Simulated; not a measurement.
# Calculated records

```cif
data_pbcl2
_symmetry_space_group_name_H-M 'P 1'
_symmetry_Int_Tables_number 1
_cell_length_a 4.3505
_cell_length_b 4.3505
_cell_length_c 43.7847
_cell_angle_alpha 90.000
_cell_angle_beta 90.000
_cell_angle_gamma 120.000
_cell_volume 717.67
loop_
_atom_site_label
_atom_site_type_symbol
_atom_site_fract_x
_atom_site_fract_y
_atom_site_fract_z
_atom_site_occupancy
Cl1 Cl 0.66667 0.33333 0.20555 1
Pb2 Pb 0.00000 0.00000 0.23989 1
Cl3 Cl 0.33333 0.66667 0.27397 1
Cl4 Cl 0.66667 0.33333 0.33605 1
Pb5 Pb 0.00000 0.00000 0.37009 1
Cl6 Cl 0.33333 0.66667 0.40412 1
Cl7 Cl 0.66667 0.33333 0.46597 1
Pb8 Pb 0.00000 0.00000 0.50000 1
Cl9 Cl 0.33333 0.66667 0.53403 1
Cl10 Cl 0.66667 0.33333 0.59588 1
Pb11 Pb 0.00000 0.00000 0.62991 1
Cl12 Cl 0.33333 0.66667 0.66395 1
Cl13 Cl 0.66667 0.33333 0.72603 1
Pb14 Pb 0.00000 0.00000 0.76011 1
Cl15 Cl 0.33333 0.66667 0.79445 1
_calc_subject '5-layer 1T-PbCl2 (AA) in a perpendicular field'
_calc_method 'plane-wave DFT, PBE-D3(BJ), built-in PAW (and 1 further level or step)'
_calc_program 'unnamed code'
_calc_settings_of_one_run 'cutoff 420 eV, 18×18×1 k-mesh, Fermi-Dirac occupations, smearing width 0.02585 eV, 5 layers, stack 5-layer 1T-PbCl2 (AA), PAW set soft 2'
_calc_cost '6 runs, 26 min in all on 4 threads of Arm Neoverse V1, shared host (the runs of this entry)'
_calc_notes 'The program’s warnings: xc potential rough in thin density. Semilocal functionals give gaps that are too small, and excitons are not included. Spin-orbit coupling is left out, which matters for the bands of elements this heavy.'
_calc_gap_without_field '2.78 eV'
_calc_ionisation_energy_upper_face '7.16 eV'
_calc_electron_affinity_upper_face '4.37 eV'
_calc_equivalent_conductor_thickness_atoms_held '19.6 Å'
```

[Logs are printed without paths, hosts, clocks, repeated set-up lines and the standing remarks that a program may print on its own settings, such as how far it seeks lower states.]

[Hosts, paths, dates, database ids (printed as entryN), source tags and the programs' standing remarks are cut or masked in the printed files.]

[Maps of the electrostatic potential energy from the program leave out the sawtooth potential of an applied field or a dipole correction, so their vacuum need not be flat; planar profiles and work functions include it.]
